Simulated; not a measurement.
# From PBE to G0W0: SnH5CN2Cl3 (CH(NH2)2SnCl3)

Aim: the quasiparticle gap of SnH5CN2Cl3 (CH(NH2)2SnCl3), starting from PBE.

Program: an electronic-structure code. Level of theory: PBE, then G0W0 on it, plane waves, PAW. Results are calculated unless marked as measured.

Report form: the programs' logs are mostly left out.

The structure was built from a prototype and need not be the compound's stable phase.

In doubt: masses and optical values from hybrid runs of this build are listed as unsure (in some of the runs), which bears on the screening that GW takes from such a start.

## Step 1: The structure

The cell holds 12 atoms: 1 C, 5 H, 2 N, 1 Sn and 3 Cl. Its edges and angles: a = 5.679 Å, b = 5.679 Å, c = 5.679 Å, α = 90.0°, β = 90.0°, γ = 90.0°. It derives from C1Cl3H5N2Sn1.

Coordinates:

```cif
data_structure
_symmetry_space_group_name_H-M 'P1'
_symmetry_Int_Tables_number 1
_cell_length_a 5.6794
_cell_length_b 5.6794
_cell_length_c 5.6794
_cell_angle_alpha 90.000
_cell_angle_beta 90.000
_cell_angle_gamma 90.000
_cell_volume 183.20
loop_
_atom_site_label
_atom_site_type_symbol
_atom_site_symmetry_multiplicity
_atom_site_Wyckoff_symbol
_atom_site_fract_x
_atom_site_fract_y
_atom_site_fract_z
_atom_site_occupancy
C1 C 1 a 0.00538 0.92758 0.01395 1
H1 H 1 a 0.01933 0.73962 0.05014 1
N1 N 1 a 0.79419 0.01476 0.98792 1
N2 N 1 a 0.20120 0.04732 0.00013 1
H2 H 1 a 0.65023 0.90957 0.00132 1
H3 H 1 a 0.35899 0.96627 0.02259 1
H4 H 1 a 0.76898 0.18794 0.95401 1
H5 H 1 a 0.20055 0.22247 0.96696 1
Sn1 Sn 1 a 0.50000 0.50000 0.50000 1
Cl1 Cl 1 a 0.50000 0.50000 0.00000 1
Cl2 Cl 1 a 0.50000 0.00000 0.50000 1
Cl3 Cl 1 a 0.00000 0.50000 0.50000 1
```

The start is a generated structure, not a measured one.

## Step 2: Relaxation

The structure is relaxed first.

This step: DFT, PBE-D3(BJ), plane waves, PAW; PAW set soft_1.

input.yaml

```yaml
crystal:
  lattice:
    - [5.679432, 0.0, 0.0]
    - [0.0, 5.679432, 0.0]
    - [0.0, 0.0, 5.679432]
  atoms:
    - { symbol: C, position: [0.0053755523, 0.9275753295, 0.0139473789] }
    - { symbol: H, position: [0.0193263903, 0.7396160654, 0.0501441479] }
    - { symbol: "N", position: [0.7941918554, 0.0147587976, 0.9879174218] }
    - { symbol: "N", position: [0.2012005284, 0.0473194914, 0.000127682] }
    - { symbol: H, position: [0.650229375, 0.9095714517, 0.0013235489] }
    - { symbol: H, position: [0.3589858574, 0.9662719703, 0.0225862434] }
    - { symbol: H, position: [0.7689844979, 0.1879404515, 0.9540088834] }
    - { symbol: H, position: [0.2005540392, 0.2224660148, 0.9669559696] }
    - { symbol: Sn, position: [0.5, 0.5, 0.5] }
    - { symbol: Cl, position: [0.5, 0.5, 0.0] }
    - { symbol: Cl, position: [0.5, 0.0, 0.5] }
    - { symbol: Cl, position: [0.0, 0.5, 0.5] }
kpoints:
  mp_grid: { grid: [4, 4, 4] }
hamiltonian:
  xc: pbe
  dispersion: d3bj
  pseudopotentials: { kind: paw, paw: { folder: soft_1 } }
scf:
  occupations: { method: fermi_dirac, width: 0.02 }
relax:
  f_tol: 0.02
  max_steps: 100
  cell: {}
```

Command:

```sh
$ dft run input.yaml --threads 2 --pin off --max-ram 92160MiB --backend cuda --events-out ev --progress --plain --runs-dir out --devices 1 --max-vram 13GiB
```

Elapsed: 1.7 min, on 1 × NVIDIA H100 80GB HBM3 (shared by 6 runs) with 2 threads of AMD EPYC 7R13 (Zen 3), shared host; peak memory 0.99 GiB.

Relaxation path (22 of 32):

| step | energy less that of the first step (eV) | largest force component (eV/Å) | pressure (GPa) | volume (Å³) |
| --- | --- | --- | --- | --- |
| 1 | 0.0000 | 0.8039 | 0.74 | 183.20 |
| 2 | -0.1362 | 0.5538 | 0.04 | 188.35 |
| 4 | -0.2108 | 0.4070 | -0.63 | 186.58 |
| 5 | -0.2635 | 0.4664 | -0.62 | 185.14 |
| 7 | -0.3730 | 0.8246 | -0.81 | 183.92 |
| 8 | -0.4462 | 0.4616 | -0.13 | 186.36 |
| 10 | -0.4744 | 0.2836 | -0.22 | 188.84 |
| 11 | -0.4937 | 0.1998 | -0.03 | 189.79 |
| 13 | -0.5242 | 0.1590 | -0.15 | 191.49 |
| 14 | -0.5284 | 0.4493 | -0.09 | 191.16 |
| 16 | -0.5388 | 0.1729 | 0.22 | 191.50 |
| 17 | -0.5388 | 0.3360 | -0.41 | 192.67 |
| 19 | -0.5457 | 0.0305 | 0.06 | 191.47 |
| 20 | -0.5481 | 0.1108 | -0.25 | 191.06 |
| 22 | -0.5520 | 0.0547 | -0.09 | 191.17 |
| 23 | -0.5542 | 0.1302 | -0.29 | 190.53 |
| 25 | -0.5559 | 0.0596 | -0.19 | 191.20 |
| 26 | -0.5574 | 0.0421 | 0.03 | 190.17 |
| 28* | -0.5787 | 0.0159 | 0.11 | 190.71 |
| 29 | -0.5799 | 0.0201 | -0.04 | 193.08 |
| 31 | -0.5804 | 0.0135 | -0.01 | 193.48 |
| 32* | -0.5825 | 0.0137 | -0.01 | 193.48 |

Relaxation steps marked * repeat the geometry before them on a plane-wave basis chosen anew for their cell, so energy and pressure can jump there. Other such steps can lie between the rows shown. Relaxation steps 9, 24 were tried and not accepted.

| cell as run | before | after | change |
| --- | --- | --- | --- |
| a (Å) | 5.679 | 5.776 | +1.7 % |
| b (Å) | 5.679 | 5.910 | +4.1 % |
| c (Å) | 5.679 | 5.774 | +1.7 % |
| α (°) | 90.00 | 91.25 | +1.4 % |
| β (°) | 90.00 | 79.18 | -12.0 % |
| γ (°) | 90.00 | 88.86 | -1.3 % |
| volume (Å³/atom) | 15.27 | 16.12 | +5.6 % |

The atoms that moved most (Å, as changes of fractional coordinates times the final cell):

| atom | dx | dy | dz | length |
| --- | --- | --- | --- | --- |
| H6 | -0.703 | -0.111 | 1.165 | 1.365 |
| H5 | 0.523 | 0.288 | -1.206 | 1.346 |
| H7 | 0.835 | 0.063 | -0.853 | 1.196 |
| N3 | 0.432 | 0.161 | -0.704 | 0.842 |
| N4 | -0.277 | -0.068 | 0.651 | 0.711 |
| H8 | 0.110 | -0.180 | 0.610 | 0.645 |
| H2 | -0.522 | 0.198 | 0.068 | 0.562 |
| Cl10 | -0.369 | 0.009 | -0.202 | 0.420 |

The program's warnings for this run: band table not solved further.

## Step 3: The PBE band structure

Levels along a band path and on the mesh show where this functional puts the band edges.

This step: DFT, PBE, plane waves, PAW; PAW set soft_1.

input.yaml

```yaml
crystal:
  lattice:
    - [5.7495448321, 0.0614553157, 0.5447128158]
    - [0.0614553157, 5.9088202652, -0.0666377089]
    - [0.5447128158, -0.0666377089, 5.7481586069]
  atoms:
    - { symbol: C, position: [-0.0189059328, 0.9436820466, 0.0178882993] }
    - { symbol: H, position: [-0.0737775816, 0.7742508549, 0.0712310994] }
    - { symbol: "N", position: [0.8814618376, 0.0396557453, 0.8574399153] }
    - { symbol: "N", position: [0.1418197887, 0.0378510038, 0.1189453882] }
    - { symbol: H, position: [0.7615626863, 0.9546566502, -0.2185394962] }
    - { symbol: H, position: [0.2164826987, 0.9514571223, 0.2385203937] }
    - { symbol: H, position: [0.9296576348, 0.1951346974, 0.7904406074] }
    - { symbol: H, position: [0.2101028628, 0.1931330491, 1.0718434576] }
    - { symbol: Sn, position: [0.4856819093, 0.4914066488, 0.5142706067] }
    - { symbol: Cl, position: [0.4386582902, 0.5018149019, -0.0293362885] }
    - { symbol: Cl, position: [0.496771532, -0.070419092, 0.5038700487] }
    - { symbol: Cl, position: [0.0293323699, 0.5028959437, 0.5604372443] }
kpoints:
  mp_grid: { grid: [4, 4, 4] }
  band_path:
    path:
      - [[0.0, 0.0, 0.0], [0.5, 0.0, 0.0], [0.5, 0.5, 0.0], [0.0, 0.0, 0.0], [0.5, 0.5, 0.5], [0.5, 0.0, 0.0]]
      - [[0.5, 0.5, 0.0], [0.5, 0.5, 0.5]]
    npoints: 10
hamiltonian:
  xc: pbe
  pseudopotentials: { kind: paw, paw: { folder: soft_1 } }
scf:
  occupations: { method: fermi_dirac, width: 0.02 }
  n_extra_bands: 8
output:
  eigenvalues: true
  forces: true
  stress: true
  write_density: true
  write_potential: true
  elf: true
  volumetric_format: npy
```

Run time: 10 s. Hardware: 1 × NVIDIA H100 80GB HBM3 (shared by 6 runs) with 2 threads; peak memory 1 GiB; 14 s of CPU time.

Numbers from this step:

```yaml
pressure: 0.8744 GPa
filled_bands: 27
gap: 2.368 eV
valence_top_at: R
conduction_bottom_at: R
least_direct_gap: 2.368 eV
```

Over mesh and path the gap is 2.368 eV, direct, at k = (0.500, 0.500, 0.500).

Electronic bands along the path, in eV, zero at the top of the highest nominally filled band:

| point | band 24 | band 25 | band 26 | band 27 | band 28 | band 29 | band 30 | band 31 |
| --- | --- | --- | --- | --- | --- | --- | --- | --- |
| Γ | -2.14 | -2.07 | -2.03 | -1.62 | 3.38 | 4.47 | 5.17 | 5.53 |
| halfway | -2.17 | -2.05 | -1.94 | -1.49 | 3.38 | 4.09 | 4.92 | 5.24 |
| X | -2.15 | -2.03 | -1.86 | -1.15 | 3.11 | 3.37 | 4.91 | 5.27 |
| halfway | -2.15 | -1.94 | -1.84 | -0.90 | 2.94 | 3.38 | 3.95 | 4.92 |
| M | -2.17 | -1.93 | -1.77 | -0.44 | 2.75 | 2.86 | 3.40 | 4.80 |
| halfway | -2.19 | -1.97 | -1.89 | -1.26 | 3.39 | 3.90 | 4.13 | 4.98 |
| Γ | -2.14 | -2.07 | -2.03 | -1.62 | 3.38 | 4.47 | 5.17 | 5.53 |
| halfway | -2.03 | -1.94 | -1.85 | -0.98 | 3.34 | 3.46 | 3.87 | 4.58 |
| R | -1.94 | -1.83 | -1.74 | 0.00 | 2.37 | 2.60 | 2.94 | 3.36 |
| halfway | -2.02 | -1.91 | -1.71 | -0.73 | 2.80 | 3.33 | 3.72 | 4.18 |
| X | -2.15 | -2.03 | -1.86 | -1.15 | 3.11 | 3.37 | 4.91 | 5.27 |
| jump to M | -2.17 | -1.93 | -1.77 | -0.44 | 2.75 | 2.86 | 3.40 | 4.80 |
| halfway | -2.00 | -1.85 | -1.79 | -0.28 | 2.56 | 2.70 | 3.34 | 4.00 |
| R | -1.94 | -1.83 | -1.74 | 0.00 | 2.37 | 2.60 | 2.94 | 3.36 |

Electrostatic potential energy in the ac plane at fractional y = 0.930, with atoms of C and H and Cl within 0.2 Å of it. With pseudopotentials it is smooth inside the atoms' cores, unlike the true potential.

Ten even steps from '_' (-38 eV) to '@' (8 eV), each cell a mean:
```
__--%%@@@@@@@@@@@@@@@@@@%%##++..
**##@@@@@@@@@@@@@@@@@@%%##**==**
%%@@@@@@@@@@@@@@@@@@@@++--++++##
@@@@@@@@@@@@@@@@@@@@@@**::++%%%%
@@@@@@@@@@@@@@%%%%@@@@%%%%%%@@@@
@@@@@@@@@@%%++::::**%%@@@@@@@@@@
@@@@@@@@@@##::____..**@@@@@@@@@@
@@@@@@@@@@%%::______++@@@@@@@@@@
@@@@@@@@@@@@**::__::**@@@@@@@@@@
@@@@%%%%%%@@@@##**##@@@@@@@@@@@@
@@@@##--**@@@@@@@@@@@@@@@@@@@@@@
%%%%**::==%%@@@@@@@@@@@@@@@@@@@@
****++**##@@@@@@@@@@@@@@@@%%##**
..==++**%%@@@@@@@@@@@@@@@@%%--__
__::##%%@@@@@@@@@@@@@@@@@@##::__
```
Columns run along a (5.8 Å; values clipped at the 3rd and 97th percentile), rows up along c (5.8 Å). Atoms in or near the plane, at fractional coordinates: C at (0.98, 0.02), H at (0.76, 0.78), H at (0.22, 0.24), Cl at (0.50, 0.50).

ELF in the ac plane at fractional y = 0.930, with atoms of C and H and Cl within 0.2 Å of it. It is the smooth field of the valence electrons, not physical close to the nuclei.

Ten even steps from '0' (0.00) to '9' (0.98), each cell a mean:
```
3566420000133465
7532100000377668
7410000100399977
6300035652169987
3100378887315655
0001688888730111
0002688558862000
0001588537884000
0000278878974000
1354127888862000
2599712577620001
3589940133100122
5578851000001465
5777741000002564
1687641000012451
```
Columns run along a (5.8 Å), rows up along c (5.8 Å). Atoms in or near the plane, at fractional coordinates: C at (0.98, 0.02), H at (0.76, 0.78), H at (0.22, 0.24), Cl at (0.50, 0.50).

## Step 4: One-shot GW

G0W0 replaces the xc potential by a self-energy built once from the orbitals of the start. Levels are corrected in the window of bands that the input names, at points of the mesh.

This step: G0W0 on PBE, plane waves, PAW; PAW set soft_1.

input.yaml: that of step 3 with these lines changed.

```diff
@@ -20,7 +20,2 @@
   mp_grid: { grid: [4, 4, 4] }
-  band_path:
-    path:
-      - [[0.0, 0.0, 0.0], [0.5, 0.0, 0.0], [0.5, 0.5, 0.0], [0.0, 0.0, 0.0], [0.5, 0.5, 0.5], [0.5, 0.0, 0.0]]
-      - [[0.5, 0.5, 0.0], [0.5, 0.5, 0.5]]
-    npoints: 10
 hamiltonian:
@@ -29,11 +24,8 @@
 scf:
-  occupations: { method: fermi_dirac, width: 0.02 }
-  n_extra_bands: 8
-output:
-  eigenvalues: true
-  forces: true
-  stress: true
-  write_density: true
-  write_potential: true
-  elf: true
-  volumetric_format: npy
+  occupations: { method: fixed }
+gw:
+  n_empty_bands: 651
+  ecut_chi: 130.0
+  qp_bands: [v4, c4]
+  qp_kpoints: band_edges
+  screening: { model: contour_deformation }
```

Wall time 4.8 min (1 × NVIDIA H100 80GB HBM3 (shared by 6 runs) with 2 threads); peak memory 5.1 GiB.

Numbers from this step:

```yaml
bands_summed: 678
rpa_eps_infinity_on_this_mesh_eigenvalues: 3.056, 3.542, 3.822
plane_waves_in_the_screening_matrix: 653
q_points_in_the_mesh: 64
g0w0_gap_over_the_corrected_points: 3.845 eV
k_of_the_valence_top: -0.5, -0.5, -0.5
k_of_the_conduction_bottom: -0.5, -0.5, -0.5
starting_gap_on_the_mesh: 2.368 eV
z_at_the_valence_top: 0.7783
z_at_the_conduction_bottom: 0.8013
least_direct_g0w0_gap_over_the_corrected_points: 3.845 eV
```

Over all 36 irreducible mesh points the G0W0 gap is 3.845 eV, direct, at k = (-0.500, -0.500, -0.500). The PBE gap of this run on the mesh is 2.368 eV. The two states that bound the G0W0 gap lie that far apart at the start, so the correction of the gap is 3.845 − 2.368 = +1.477 eV.

Labels follow the order of the start: v1 is the top filled band, c1 the lowest empty one; levels that stay degenerate share a row, the window can cut a multiplet, doubted levels are not marked in this list, bands outside the window were not corrected, and the list may be a part of the corrected levels. The levels before and after the correction (eV, zero at the valence-band top of each column):

|  | conduction bottom | valence top |
| --- | --- | --- |
| Kohn-Sham | 2.37 | 0.00 |
| G0W0 | 3.85 | 0.00 |

|  | level | occupation | energy (eV) |
| --- | --- | --- | --- |
| Kohn-Sham | (-0.5 -0.5 -0.5) v4 | 2 | -1.936 |
| Kohn-Sham | (-0.5 -0.5 -0.5) v3 | 2 | -1.831 |
| Kohn-Sham | (-0.5 -0.5 -0.5) v2 | 2 | -1.743 |
| Kohn-Sham | (-0.5 -0.5 -0.5) v1 | 2 | 0.000 |
| Kohn-Sham | (-0.5 -0.5 -0.5) c1 | 0 | 2.368 |
| Kohn-Sham | (-0.5 -0.5 -0.5) c2 | 0 | 2.597 |
| Kohn-Sham | (-0.5 -0.5 -0.5) c3 | 0 | 2.938 |
| Kohn-Sham | (-0.5 -0.5 -0.5) c4 | 0 | 3.360 |
| G0W0 | (-0.5 -0.5 -0.5) v4 | 2 | -2.319 |
| G0W0 | (-0.5 -0.5 -0.5) v3 | 2 | -2.232 |
| G0W0 | (-0.5 -0.5 -0.5) v2 | 2 | -2.110 |
| G0W0 | (-0.5 -0.5 -0.5) v1 | 2 | 0.000 |
| G0W0 | (-0.5 -0.5 -0.5) c1 | 0 | 3.845 |
| G0W0 | (-0.5 -0.5 -0.5) c2 | 0 | 4.077 |
| G0W0 | (-0.5 -0.5 -0.5) c3 | 0 | 4.539 |
| G0W0 | (-0.5 -0.5 -0.5) c4 | 0 | 5.857 |

The parts of the quasiparticle energy for the two states that bound the G0W0 gap, in eV on the run's own scale (QP = start + Σx + Σc − Vxc, with Σc at the quasiparticle energy):

| edge | k | band | start | Σx | Σc | Vxc | Z | QP |
| --- | --- | --- | --- | --- | --- | --- | --- | --- |
| valence top | (-0.500, -0.500, -0.500) | 27 | 2.238 | −17.442 | 0.788 | −15.693 | 0.778 | 1.276 |
| conduction bottom | (-0.500, -0.500, -0.500) | 28 | 4.606 | −7.330 | −3.366 | −11.212 | 0.801 | 5.122 |

## Step 5: Spin-orbit coupling in PBE

This run has two-component orbitals with spin-orbit coupling.

This step: DFT, PBE with spin-orbit coupling, plane waves, PAW; PAW set soft_1.

input.yaml: that of step 4 with these lines changed.

```diff
@@ -20,12 +20,17 @@
   mp_grid: { grid: [4, 4, 4] }
+  band_path:
+    path: [[0.0, 0.0, 0.0], [0.5, 0.0, 0.0], [0.5, 0.5, 0.0], [0.5, 0.5, 0.5]]
+    npoints: 1
 hamiltonian:
   xc: pbe
-  pseudopotentials: { kind: paw, paw: { folder: soft_1 } }
+  pseudopotentials: { kind: paw_fr, paw: { folder: soft_1 } }
 scf:
   occupations: { method: fixed }
-gw:
-  n_empty_bands: 651
-  ecut_chi: 130.0
-  qp_bands: [v4, c4]
-  qp_kpoints: band_edges
-  screening: { model: contour_deformation }
+  n_extra_bands: 16
+magnetization:
+  noncollinear: true
+  spin_orbit: true
+output:
+  eigenvalues: true
+  forces: true
+  stress: true
```

It took 11 s on 1 × NVIDIA H100 80GB HBM3 (shared by 6 runs) with 2 threads; peak memory 1 GiB; 16 s of CPU time.

This step gave:

```yaml
pressure: 0.8628 GPa
gap: 2.257 eV
valence_top_at: R
conduction_bottom_at: R
least_direct_gap: 2.257 eV
```

Over mesh and listed points the gap is 2.257 eV, direct, at k = (0.500, 0.500, 0.500). PBE+SOC against PBE: 2.257 − 2.368 = −0.111 eV, with the same mesh, set of files (read in its fully relativistic form for the spin-orbit run) and cutoff, and both edges at the same k points. The spin-orbit run sees mesh and listed points alone, so its gap is an upper bound: the coupling can move an edge off these points, the more so as this crystal has no centre of inversion, and the change over the zone, its sign included where it is small, is not known.

## Step 6: Side by side

Each gap is the least one over the points named; times are wall times on shared hosts, not benchmarks. A G0W0 time includes the run's own self-consistent start. Runs with listed points see these and the mesh alone, so an edge that moves elsewhere is missed. Rows marked * are further runs, not shown as steps, whose inputs differ from the G0W0 step on the same start in the columns given; solver thresholds can differ too. Symmetry makes (0.500, 0.500, 0.500) and (-0.500, -0.500, -0.500) one point.

| level | mesh | files, cutoff | bands summed, screening | points | gap (eV) | valence top | conduction bottom | least direct gap (eV) | time |
| --- | --- | --- | --- | --- | --- | --- | --- | --- | --- |
| PBE | 4×4×4 | soft_1 PAW, 420 eV | - | mesh and path | 2.368 | (0.500, 0.500, 0.500) | (0.500, 0.500, 0.500) | 2.368 | 10 s |
| PBE+SOC | 4×4×4 | soft_1 PAW, 420 eV | - | mesh and listed points | 2.257 | (0.500, 0.500, 0.500) | (0.500, 0.500, 0.500) | 2.257 | 11 s |
| G0W0@PBE* | 4×4×4 | soft_1 PAW, 420 eV | 191, 52 eV | all 36 irreducible mesh points | 3.669 | (-0.500, -0.500, -0.500) | (-0.500, -0.500, -0.500) | 3.669 | 67 s |
| G0W0@PBE | 4×4×4 | soft_1 PAW, 420 eV | 678, 130 eV | all 36 irreducible mesh points | 3.845 | (-0.500, -0.500, -0.500) | (-0.500, -0.500, -0.500) | 3.845 | 4.8 min |

## Step 7: Summary of results

```json
{"PBE gap over mesh and path": "2.368 eV, direct, at k = (0.500, 0.500, 0.500)", "G0W0@PBE gap over all 36 irreducible mesh points": "3.845 eV, direct, at k = (-0.500, -0.500, -0.500)", "PBE+SOC gap over mesh and listed points": "2.257 eV", "GW settings": "4×4×4 mesh, 651 empty bands, screening to 130 eV, PAW set soft_1 files", "known limits": "finite bands, screening cutoff and k mesh; no spin-orbit coupling in G0W0"}
```

**Reading.** Over all 36 irreducible mesh points the G0W0 gap is 3.845 eV, direct, at k = (-0.500, -0.500, -0.500). The PBE gap of this run on the mesh is 2.368 eV. The two states that bound the G0W0 gap lie that far apart at the start, so the correction of the gap is 3.845 − 2.368 = +1.477 eV. The valence state moves by 1.276 − 2.238 = −0.962 eV and the conduction state by 5.122 − 4.606 = +0.516 eV, on the run's own scale; with 191 bands the edge states move by −0.488 and +0.814 eV, so the split between the edges depends on the bands and cutoff. Both edges that PBE shows over mesh and path lie at k points where levels were corrected. Levels at other points were not corrected, so a lower G0W0 gap elsewhere in the zone is not ruled out. From 191 bands and 52 eV to 678 bands and 130 eV the gap moves by 3.845 − 3.669 = +0.176 eV; bands and screening cutoff rise together, so their parts are not told apart. Two runs can't test a law of convergence, so the limit is not known. G0W0 on other starts in this series, not shown as steps and not all at these settings: 4.172 eV on HSE06 (4×4×4, soft_1 PAW, 329 bands, 78 eV). PBE+SOC against PBE: 2.257 − 2.368 = −0.111 eV, with the same mesh, set of files (read in its fully relativistic form for the spin-orbit run) and cutoff, and both edges at the same k points. The spin-orbit run sees mesh and listed points alone, so its gap is an upper bound: the coupling can move an edge off these points, the more so as this crystal has no centre of inversion, and the change over the zone, its sign included where it is small, is not known. What spin-orbit coupling does to the G0W0 levels was not computed, so no sum with the G0W0 gap is formed. The G0W0 runs are scalar-relativistic. No pair of G0W0 runs that differ in the mesh alone is shown (4×4×4 is a supercell whose nearest images lie 23 Å apart), so the error from the mesh is not known here. G0W0 is shown with one set of atomic data (soft_1 PAW), so the error from the files is not known here.

[Paths, hosts, dates, memory and timing lines, banners, echoed tables and standing remarks are left out of the program output.]

[Logs are printed without paths, hosts, clocks, repeated set-up lines and the standing remarks that a program may print on its own settings, such as how far it seeks lower states.]

[Runs of the session that timed out or met a known fault of the program may be left out.]

[Cells called generated may have been cut or substituted from an entry of the Crystallography Open Database or the Materials Project.]

[Hosts, paths, dates, database ids (printed as entryN), source tags and the programs' standing remarks are cut or masked in the printed files.]

[Where an RPA ε∞ is given, it is that of the G0W0 mesh and is not shown converged in it. Names of k-points follow the symmetry that the program found, which can be lower than the space group named. Band edges on a path are those of the sampled points; other points can move an edge, and change direct to indirect where valleys lie close.]

[Hybrid gaps are those of their k-mesh and are not shown converged in it.]
